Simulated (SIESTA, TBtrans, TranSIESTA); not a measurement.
**Green-function transport: Mo chain with two Cu atoms in line**

Aim: the current through Mo chain with two Cu atoms in line as the bias grows, with the potential solved under bias. The current runs along the third cell vector; the first and last atoms are layers of the leads.

Program: SIESTA 5.4.2, TranSIESTA 5.4.2 and TBtrans 5.4.2. Level of theory: LDA, numerical atomic orbitals (SZP), PseudoDojo norm-conserving files converted to PSML; Green functions with half-infinite leads, in the first sound run; inputs show where later runs differ. Results are calculated unless marked as measured.

## 1. The structure

The cell holds 14 atoms: 12 Mo and 2 Cu. Its edges and angles: a = 9.000 Å, b = 9.000 Å, c = 31.553 Å, α = 90.0°, β = 90.0°, γ = 90.0°. Regions: left electrode layer, 4 atoms (4 Mo); scattering region, 6 atoms (4 Mo and 2 Cu); right electrode layer, 4 atoms (4 Mo). Vacuum lies along a and b. The structure's axis is c.

Coordinates:

```cif
data_structure
_symmetry_space_group_name_H-M 'P 1'
_symmetry_Int_Tables_number 1
_cell_length_a 9.0000
_cell_length_b 9.0000
_cell_length_c 31.5532
_cell_angle_alpha 90.000
_cell_angle_beta 90.000
_cell_angle_gamma 90.000
_cell_volume 2555.81
loop_
_atom_site_label
_atom_site_type_symbol
_atom_site_fract_x
_atom_site_fract_y
_atom_site_fract_z
_atom_site_occupancy
Mo1 Mo 0.50000 0.50000 0.03565 1
Mo2 Mo 0.50000 0.50000 0.10696 1
Mo3 Mo 0.50000 0.50000 0.17827 1
Mo4 Mo 0.50000 0.50000 0.24958 1
Mo5 Mo 0.50000 0.50000 0.32089 1
Mo6 Mo 0.50000 0.50000 0.39219 1
Cu7 Cu 0.50000 0.50000 0.46355 1
Cu8 Cu 0.50000 0.50000 0.53645 1
Mo9 Mo 0.50000 0.50000 0.60781 1
Mo10 Mo 0.50000 0.50000 0.67911 1
Mo11 Mo 0.50000 0.50000 0.75042 1
Mo12 Mo 0.50000 0.50000 0.82173 1
Mo13 Mo 0.50000 0.50000 0.89304 1
Mo14 Mo 0.50000 0.50000 0.96435 1
```

## 2. The electrode

First the electrode alone: a periodic run of one principal layer, saved for the self-energies. Its Fermi level is the reference for all that follows.

ELEC.fdf

```
SystemLabel ELEC
NumberOfAtoms 4
NumberOfSpecies 2
%block ChemicalSpeciesLabel
  1 42 Mo
  2 29 Cu
%endblock ChemicalSpeciesLabel
LatticeConstant 1.0 Ang
%block LatticeVectors
  9.000000 0.000000 0.000000
  0.000000 9.000000 0.000000
  0.000000 0.000000 9.000000
%endblock LatticeVectors
AtomicCoordinatesFormat Ang
%block AtomicCoordinatesAndAtomicSpecies
  4.500000 4.500000 1.125000 1
  4.500000 4.500000 3.375000 1
  4.500000 4.500000 5.625000 1
  4.500000 4.500000 7.875000 1
%endblock AtomicCoordinatesAndAtomicSpecies
XC.Functional LDA
XC.Authors PW92
PAO.BasisSize SZP
PAO.EnergyShift 0.01 Ry
PAO.SplitNorm 0.15
Mesh.Cutoff 300 Ry
ElectronicTemperature 300 K
Spin non-polarized
MaxSCFIterations 200
SCF.MustConverge true
SCF.DM.Tolerance 0.0001
SCF.H.Tolerance 0.001 eV
SCF.Mixer.Method Pulay
SCF.Mixer.Weight 0.1
SCF.Mixer.History 10
WriteMullikenPop 1
%block kgrid.MonkhorstPack
  1 0 0 0.0
  0 1 0 0.0
  0 0 34 0.0
%endblock kgrid.MonkhorstPack
Diag.ParallelOverK true
TS.HS.Save true
TS.DE.Save true
```

On the command line:

```console
OMP_NUM_THREADS=1 mpirun -n 2 siesta ELEC.fdf > main.lead.out
```

The program printed:

```text
[set-up: chosen lines alone; mixer, timer, moment and ruler lines and repeats of a warning are left out throughout]
                           *  WELCOME TO SIESTA  *
reinit: Reading from file ELEC.fdf
reinit: System Label: ELEC
Semicore shell(s) with  8 electrons included in the valence for Mo
Semicore shell(s) with  8 electrons included in the valence for Cu
%block PAO.Basis                 # Define Basis set
# WARNING: This information might be incomplete!
Mo                    5                    # Species label, number of l-shells
 n=4   0   1                         # n, l, Nzeta
   2.931
   1.000
 n=5   0   1                         # n, l, Nzeta
   7.672
   1.000
 n=4   1   1                         # n, l, Nzeta
   3.353
   1.000
 n=5   1   1                         # n, l, Nzeta
   7.672
   1.000
 n=4   2   1                         # n, l, Nzeta
   5.681
   1.000
Cu                    5                    # Species label, number of l-shells
 n=3   0   1                         # n, l, Nzeta
   2.156
   1.000
 n=4   0   1                         # n, l, Nzeta
   6.229
   1.000
 n=3   1   1                         # n, l, Nzeta
   2.393
   1.000
 n=4   1   1                         # n, l, Nzeta
   6.229
   1.000
 n=3   2   1                         # n, l, Nzeta
   4.057
   1.000
%endblock PAO.Basis
siesta: System type = chain
initatomlists: Number of atoms, orbitals, and projectors:      4    52    72
redata: Spin configuration                          = none
redata: Mesh Cutoff                                 =   300.0000 Ry
redata: Max. number of SCF Iter                     =      200
Total number of electrons:    56.000000
siesta: k-grid: Number of k-points = 18
Attempting to read DM from file... Failed...
InitMesh: MESH = 96 x 96 x 96 = 884736
InitMesh: Mesh cutoff (required, used) =   300.000   314.456 Ry
[...]
iscf     Eharris(eV)        E_KS(eV)     FreeEng(eV)     dDmax    Ef(eV) dHmax(eV)
   scf:    1    -7614.108825    -7628.608135    -7628.629432  0.551076 -2.183089  7.541570
   scf:    2    -7631.098320    -7629.894054    -7629.912898  0.038137 -2.590491  5.908891
   scf:    3    -7633.010680    -7631.826147    -7631.844756  0.150034 -4.049163  0.618402
   scf:    4    -7631.637778    -7631.779388    -7631.798933  0.061753 -4.547598  1.293550
   scf:    5    -7631.913000    -7631.857550    -7631.877735  0.029914 -4.225779  0.359063
   scf:    6    -7631.863049    -7631.860388    -7631.880553  0.003334 -4.197277  0.283024
   scf:    7    -7631.867130    -7631.864805    -7631.884785  0.011185 -4.092072  0.002168
   scf:    8    -7631.864807    -7631.864806    -7631.884786  0.000083 -4.093105  0.000872
SCF Convergence by DM+H criterion
max |DM_out - DM_in|         :     0.0000829119
max |H_out - H_in|      (eV) :     0.0008720730
SCF cycle converged after 8 iterations
[...]
siesta: E_KS(eV) =            -7631.8648
[...]
Max    0.000001    constrained
[...]
siesta: Final energy (eV):
siesta:  Band Struct. =   -1588.581553
siesta:       Kinetic =    2456.137918
siesta:       Hartree =    6002.566068
siesta:         Edftu =       0.000000
siesta:       Eso     =       0.000000
siesta:    Ext. field =       0.000000
siesta:         Exch. =    -995.104561
siesta:         Corr. =    -110.394603
siesta:     Bulk bias =       0.000000
siesta:   Exch.-corr. =   -1105.499164
siesta:  Ion-electron =  -14902.388147
siesta:       Ion-ion =     -82.681481
siesta:       Ekinion =       0.000000
siesta: D3 dispersion =       0.000000
siesta:         Total =   -7631.864806
siesta:         Fermi =      -4.093105
[...]
WARNING: BASIS_ENTHALPY and BASIS_HARRIS_ENTHALPY files are deprecated. They will be removed in future releases.
[...]
Mulliken Atomic Populations:
Atom #   charge [q] valence [e]  Species
     1     0.000001   13.999999  Mo
     2     0.000000   14.000000  Mo
     3    -0.000000   14.000000  Mo
     4    -0.000001   14.000001  Mo
--------------------
 Total     0.000000
[...]
Job completed
Job completed
```

The job ended after 4.3 s (2 MPI ranks of Arm Neoverse V1, shared host; peak memory 0.45 GiB).

This step gave:

| Quantity | Value |
| --- | --- |
| free energy | -7631.8848 eV |
| Fermi energy | -4.093 eV |
| orbitals | 52 |
| largest coupling past the next principal layer | 0 eV |

SIESTA lists orbital radii in bohr. The longest on the lead's atoms, 7.67 bohr, is 4.06 Å, so two such orbitals overlap up to 8.12 Å; the nearest atoms of layers two apart are 11.25 Å apart. The projectors of the pseudopotentials let the Hamiltonian reach a little farther than the overlap.

A principal layer may touch only the next one. The stored Hamiltonian has no element past the next layer.

## 3. Self-consistent junction, 0 V

This step: LDA, numerical atomic orbitals (SZP), PseudoDojo norm-conserving files converted to PSML; open system by non-equilibrium Green functions (TranSIESTA 5.4.2).

The scattering region is made self-consistent with the leads attached; the density comes from a contour in the complex plane, and the charge is free to flow in or out.

DEV.fdf

```
SystemLabel DEV
NumberOfAtoms 14
NumberOfSpecies 2
%block ChemicalSpeciesLabel
  1 42 Mo
  2 29 Cu
%endblock ChemicalSpeciesLabel
LatticeConstant 1.0 Ang
%block LatticeVectors
  9.000000 0.000000 0.000000
  0.000000 9.000000 0.000000
  0.000000 0.000000 31.553200
%endblock LatticeVectors
AtomicCoordinatesFormat Ang
%block AtomicCoordinatesAndAtomicSpecies
  4.500000 4.500000 1.125000 1
  4.500000 4.500000 3.375000 1
  4.500000 4.500000 5.625000 1
  4.500000 4.500000 7.875000 1
  4.500000 4.500000 10.125000 1
  4.500000 4.500000 12.375000 1
  4.500000 4.500000 14.626600 2
  4.500000 4.500000 16.926600 2
  4.500000 4.500000 19.178200 1
  4.500000 4.500000 21.428200 1
  4.500000 4.500000 23.678200 1
  4.500000 4.500000 25.928200 1
  4.500000 4.500000 28.178200 1
  4.500000 4.500000 30.428200 1
%endblock AtomicCoordinatesAndAtomicSpecies
XC.Functional LDA
XC.Authors PW92
PAO.BasisSize SZP
PAO.EnergyShift 0.01 Ry
PAO.SplitNorm 0.15
Mesh.Cutoff 300 Ry
ElectronicTemperature 300 K
Spin non-polarized
MaxSCFIterations 200
SCF.MustConverge true
SCF.DM.Tolerance 0.002
SCF.H.Tolerance 0.03 eV
TS.SCF.DM.Tolerance 0.0001
TS.SCF.H.Tolerance 2.205e-04 Ry
SCF.Mixer.Method Pulay
SCF.Mixer.Weight 0.1
SCF.Mixer.History 10
WriteMullikenPop 1
%block kgrid.MonkhorstPack
  1 0 0 0.0
  0 1 0 0.0
  0 0 5 0.0
%endblock kgrid.MonkhorstPack
%block TS.Elecs
  Left
  Right
%endblock TS.Elecs
%block TS.Elec.Left
  HS ELEC.TSHS
  DM-init bulk
  chemical-potential Left
  semi-inf-direction -A3
  electrode-position 1
  bulk true
  Eta 0.0001 eV
  Out-of-core true
  tbt.Out-of-core false
%endblock TS.Elec.Left
%block TS.Elec.Right
  HS ELEC.TSHS
  DM-init bulk
  chemical-potential Right
  semi-inf-direction +A3
  electrode-position end -1
  bulk true
  Eta 0.0001 eV
  Out-of-core true
  tbt.Out-of-core false
%endblock TS.Elec.Right
%block TS.ChemPots
  Left
  Right
%endblock TS.ChemPots
%block TS.ChemPot.Left
  mu V/2
  contour.eq
    begin
      C-Left
      T-Left
    end
%endblock TS.ChemPot.Left
%block TS.Contour.C-Left
  part circle
  from -130.0 eV + V/2 to -10 kT + V/2
  points 40
  method g-legendre
%endblock TS.Contour.C-Left
%block TS.Contour.T-Left
  part tail
  from prev to inf
  points 10
  method g-fermi
%endblock TS.Contour.T-Left
%block TS.ChemPot.Right
  mu -V/2
  contour.eq
    begin
      C-Right
      T-Right
    end
%endblock TS.ChemPot.Right
%block TS.Contour.C-Right
  part circle
  from -130.0 eV - V/2 to -10 kT - V/2
  points 40
  method g-legendre
%endblock TS.Contour.C-Right
%block TS.Contour.T-Right
  part tail
  from prev to inf
  points 10
  method g-fermi
%endblock TS.Contour.T-Right
TS.Elecs.Neglect.Principal true
TS.Contours.Eq.Pole 2.5 eV
%block TS.Contours.nEq
  neq
%endblock TS.Contours.nEq
%block TS.Contour.nEq.neq
  part line
  from -|V|/2 - 5 kT to |V|/2 + 5 kT
  delta 0.02 eV
  method mid-rule
%endblock TS.Contour.nEq.neq
SaveElectrostaticPotential true
DM.UseSaveDM true
SolutionMethod transiesta
TS.Voltage 0 eV
TS.SCF.dQ.Converge false
TS.Contours.nEq.Eta 0.005 eV
```

On the command line:

```console
OMP_NUM_THREADS=1 mpirun -n 2 siesta DEV.fdf > main.scf0.out
```

The program printed:

```text
[set-up: chosen lines alone; mixer, timer, moment and ruler lines and repeats of a warning are left out throughout]
                           *  WELCOME TO SIESTA  *
reinit: Reading from file DEV.fdf
reinit: System Label: DEV
Semicore shell(s) with  8 electrons included in the valence for Mo
Semicore shell(s) with  8 electrons included in the valence for Cu
# WARNING: This information might be incomplete!
siesta: System type = chain
initatomlists: Number of atoms, orbitals, and projectors:     14   182   252
redata: Spin configuration                          = none
redata: Mesh Cutoff                                 =   300.0000 Ry
redata: Max. number of SCF Iter                     =      200
Total number of electrons:   206.000000
siesta: k-grid: Number of k-points = 3
ts: Voltage                                         =    0.0000 Volts
ts: Electronic temperature                          =  300.000000 K
ts: Solution method                                 =    BTD
ts:           >> Electrodes <<
ts: >> Left
ts:   Semi-infinite direction for electrode         = negative wrt. E3
ts:   Chemical shift                                =    0.000000 eV
ts:   Electronic temperature                        =  300.000000 K
ts:   Bulk H, S in electrode region                 =    T
ts: >> Right
ts:   Semi-infinite direction for electrode         = positive wrt. E3
ts:   Chemical shift                                =    0.000000 eV
ts:   Electronic temperature                        =  300.000000 K
ts:   Bulk H, S in electrode region                 =    T
ts:            >> Residual contour <<
ts:    Number of poles                              =   16
ts:          >> Equilibrium contour <<
 Left principal cell is perfect!
 Right principal cell is perfect!
Attempting to read DM, EDM from TSDE file... Failed...
Attempting to read DM from file... Failed...
transiesta: Initialization run using siesta
InitMesh: MESH = 96 x 96 x 360 = 3317760
InitMesh: Mesh cutoff (required, used) =   300.000   314.456 Ry
[...]
iscf     Eharris(eV)        E_KS(eV)     FreeEng(eV)     dDmax    Ef(eV) dHmax(eV)
   scf:    1   -24161.778260   -30206.082698   -30206.237064  1.996261 -1.482967396.788465
   scf:    2    -2534.386347   -24996.500932   -24996.577134  5.746553 -6.953214494.232776
   scf:    3   -31525.105797   -32604.912872   -32604.960006  5.220284 -2.458044 81.196231
   scf:    4   -32407.831642   -32838.460704   -32838.594727  1.128626 -3.386696111.279883
   scf:    5   -32994.287993   -32994.860783   -32994.949523  0.710566 -3.199315 83.213203
   scf:    6   -32946.625089   -33121.218237   -33121.324717  0.572141 -3.074527 46.503930
   scf:    7   -32809.092934   -33090.157086   -33090.282080  0.918179 -3.500230 60.230775
   scf:    8   -32908.060723   -33136.098464   -33136.110321  0.896435 -3.403068 44.699229
   scf:    9   -32806.497495   -33107.812042   -33107.867905  1.321228 -4.155565 44.676243
   scf:   10   -32837.111134   -32986.959844   -32987.015733  0.259513 -4.349686 75.581758
   scf:   11   -33019.491883   -33022.424612   -33022.488274  0.665892 -4.470056 73.948017
   scf:   12   -33221.207568   -33181.712387   -33181.765863  0.634010 -4.256636 13.434107
   scf:   13   -33152.674134   -33169.761774   -33169.815585  0.157976 -4.298991 25.422768
   scf:   14   -33159.980570   -33165.156044   -33165.209543  0.074566 -4.293516 27.601951
   scf:   15   -33181.479473   -33191.400254   -33191.453696  0.547296 -4.232438  8.324588
   scf:   16   -33161.801629   -33181.670237   -33181.725162  0.253060 -4.238103 14.607739
   scf:   17   -33156.701931   -33171.481632   -33171.536005  0.133414 -4.126616 24.530790
   scf:   18   -33202.804414   -33193.195541   -33193.249432  0.307876 -4.213973  6.405702
   scf:   19   -33195.151282   -33194.297765   -33194.351716  0.044988 -4.227081  3.979631
   scf:   20   -33194.794808   -33194.554994   -33194.609063  0.014170 -4.231350  3.636430
   scf:   21   -33191.054016   -33192.979012   -33193.032895  0.053757 -4.218651  6.002298
   scf:   22   -33195.709118   -33195.034541   -33195.088578  0.094103 -4.213382  3.440310
   scf:   23   -33194.925058   -33194.984283   -33195.038201  0.009347 -4.218791  3.389978
   scf:   24   -33194.514040   -33195.373501   -33195.434979  0.128288 -4.298959  3.301198
[... further lines left out ...]
ts-q:    92.988    55.122     0.841    55.122     0.838 -0.211E+00
ts-scf:    3   -39935.056632   -39937.059679   -39937.059679  0.092586 -4.258538  1.437900
ts-q:    93.097    55.122     0.854    55.122     0.858 -0.686E-01
ts-scf:    4   -39940.374457   -39938.711997   -39938.711997  0.019058 -4.258538  1.135861
ts-q:    93.112    55.122     0.859    55.122     0.857 -0.495E-01
ts-scf:    5   -39939.493166   -39939.109803   -39939.109803  0.014333 -4.258538  0.980640
ts-q:    93.166    55.122     0.859    55.122     0.858  0.525E-02
ts-scf:    6   -39940.352713   -39939.737574   -39939.737574  0.019893 -4.258538  0.131488
ts-q:    93.158    55.122     0.857    55.122     0.860 -0.264E-02
ts-scf:    7   -39940.907706   -39940.325526   -39940.325526  0.008645 -4.258538  0.231833
ts-q:    93.147    55.122     0.859    55.122     0.859 -0.133E-01
ts-scf:    8   -39941.340269   -39940.835869   -39940.835869  0.008898 -4.258538  0.035405
ts-q:    93.146    55.122     0.858    55.122     0.858 -0.166E-01
ts-scf:    9   -39940.792827   -39940.814793   -39940.814793  0.001407 -4.258538  0.040438
ts-q:    93.154    55.122     0.858    55.122     0.859 -0.709E-02
ts-scf:   10   -39940.866973   -39940.840068   -39940.840068  0.002261 -4.258538  0.082400
ts-q:    93.149    55.122     0.859    55.122     0.859 -0.104E-01
ts-scf:   11   -39940.793925   -39940.817533   -39940.817533  0.001813 -4.258538  0.009568
ts-q:    93.148    55.122     0.859    55.122     0.859 -0.114E-01
ts-scf:   12   -39940.742812   -39940.780296   -39940.780296  0.000576 -4.258538  0.006781
ts-q:    93.149    55.122     0.859    55.122     0.859 -0.109E-01
ts-scf:   13   -39940.770243   -39940.775206   -39940.775206  0.000289 -4.258538  0.001185
ts-q:    93.149    55.122     0.859    55.122     0.859 -0.109E-01
ts-scf:   14   -39940.770664   -39940.772938   -39940.772938  0.000073 -4.258538  0.000862
SCF Convergence by DM+H criterion
max |DM_out - DM_in|         :     0.0000732039
max |H_out - H_in|      (eV) :     0.0008623022
     Q(TS) - Q(dev)          :    -0.0109272119
SCF cycle converged after 14 iterations
[...]
siesta: E_KS(eV) =           -33197.4362
[...]
Max    4.204299    constrained
[...]
Max    4.204299    constrained
[...]
transiesta: Charge distribution, target =    206.00000
Total charge                  [Q]  :    205.98907
Device                        [D]  :     93.14873
Left                          [E1] :    55.12236
Left                 / device [C1] :     0.85899
Right                         [E2] :    55.12236
Right                / device [C2] :     0.85899
Other                         [O]  :      0.87764
Excess charge                [dQ]  : -1.09272E-02
[...]
siesta: Final energy (eV):
siesta:  Band Struct. =   -6276.367209
siesta:       Kinetic =   12102.006824
siesta:       Hartree =   26799.260949
siesta:         Edftu =       0.000000
siesta:       Eso     =       0.000000
siesta:    Ext. field =       0.000000
siesta:         Exch. =   -4145.549546
siesta:         Corr. =    -420.846695
siesta:     Bulk bias =       0.000000
siesta:   Exch.-corr. =   -4566.396241
siesta:  Ion-electron =  -67235.769646
siesta:       Ion-ion =    -296.538060
siesta:       Ekinion =       0.000000
siesta: D3 dispersion =       0.000000
siesta:         Total =  -33197.436174
ts:         E-dN  =       0.000000
ts:     Band Stru =   -3085.637638
ts:       Kinetic =    7200.924582
ts:      Ion-elec =  -69078.024168
ts:         Total =  -39940.772938
siesta:         Fermi =      -4.258538
siesta: Atomic forces (eV/Ang):
siesta:      1    0.000000   -0.000000    0.011309
siesta:      2    0.000000    0.000000   -0.014981
siesta:      3    0.000000    0.000000    0.013343
siesta:      4   -0.000000   -0.000000   -1.022871
siesta:      5    0.000000    0.000000    4.204299
siesta:      6    0.000000   -0.000000   -4.012868
siesta:      7    0.000000   -0.000000    0.969792
siesta:      8   -0.000000    0.000000   -0.969806
siesta:      9   -0.000000    0.000000    4.012832
siesta:     10    0.000000    0.000000   -4.204264
siesta:     11    0.000000    0.000000    1.022879
siesta:     12   -0.000000    0.000000   -0.013352
siesta:     13    0.000000   -0.000000    0.014987
siesta:     14   -0.000000   -0.000000   -0.011300
siesta: ----------------------------------------
siesta:    Tot    0.000000    0.000000   -0.000000
[...]
WARNING: BASIS_ENTHALPY and BASIS_HARRIS_ENTHALPY files are deprecated. They will be removed in future releases.
[...]
Mulliken Atomic Populations:
Atom #   charge [q] valence [e]  Species
     1     0.000001   13.999999  Mo
     2     0.000059   13.999941  Mo
     3     0.001256   13.998744  Mo
     4     0.008009   13.991991  Mo
     5    -0.084416   14.084416  Mo
     6    -0.319382   14.319382  Mo
     7     0.399943   18.600057  Cu
     8     0.399941   18.600059  Cu
     9    -0.319385   14.319385  Mo
    10    -0.084420   14.084420  Mo
    11     0.008008   13.991992  Mo
    12     0.001256   13.998744  Mo
    13     0.000059   13.999941  Mo
    14    -0.000001   14.000001  Mo
--------------------
 Total     0.010927
[...]
dhscf: Vacuum level (max, mean) =   -0.015145   -0.118324 eV
[...]
Job completed
Job completed
```

Run time: 45 s. Hardware: 2 MPI ranks; peak memory 0.87 GiB.

Numbers from this step:

```yaml
orbitals: 182
excess_charge_of_the_open_region: -0.0109 e
```

The open region is not held to a fixed charge; it ends 0.011 electron under neutrality, which is small. The largest force on an atom between the electrode layers and over 3 Å from them is 4.0 eV/Å, so this geometry lies far from its minimum at this level.

(Part 1 of 4 ends here.)

[Logs are printed without paths, hosts, clocks, repeated set-up lines and the standing remarks that a program may print on its own settings, such as how far it seeks lower states.]

[Hosts, paths, dates, database ids (printed as entryN), source tags and the programs' standing remarks are cut or masked in the printed files.]

[The hand estimate by Mott's formula is printed only where it lies within 25 % of the full integral.]
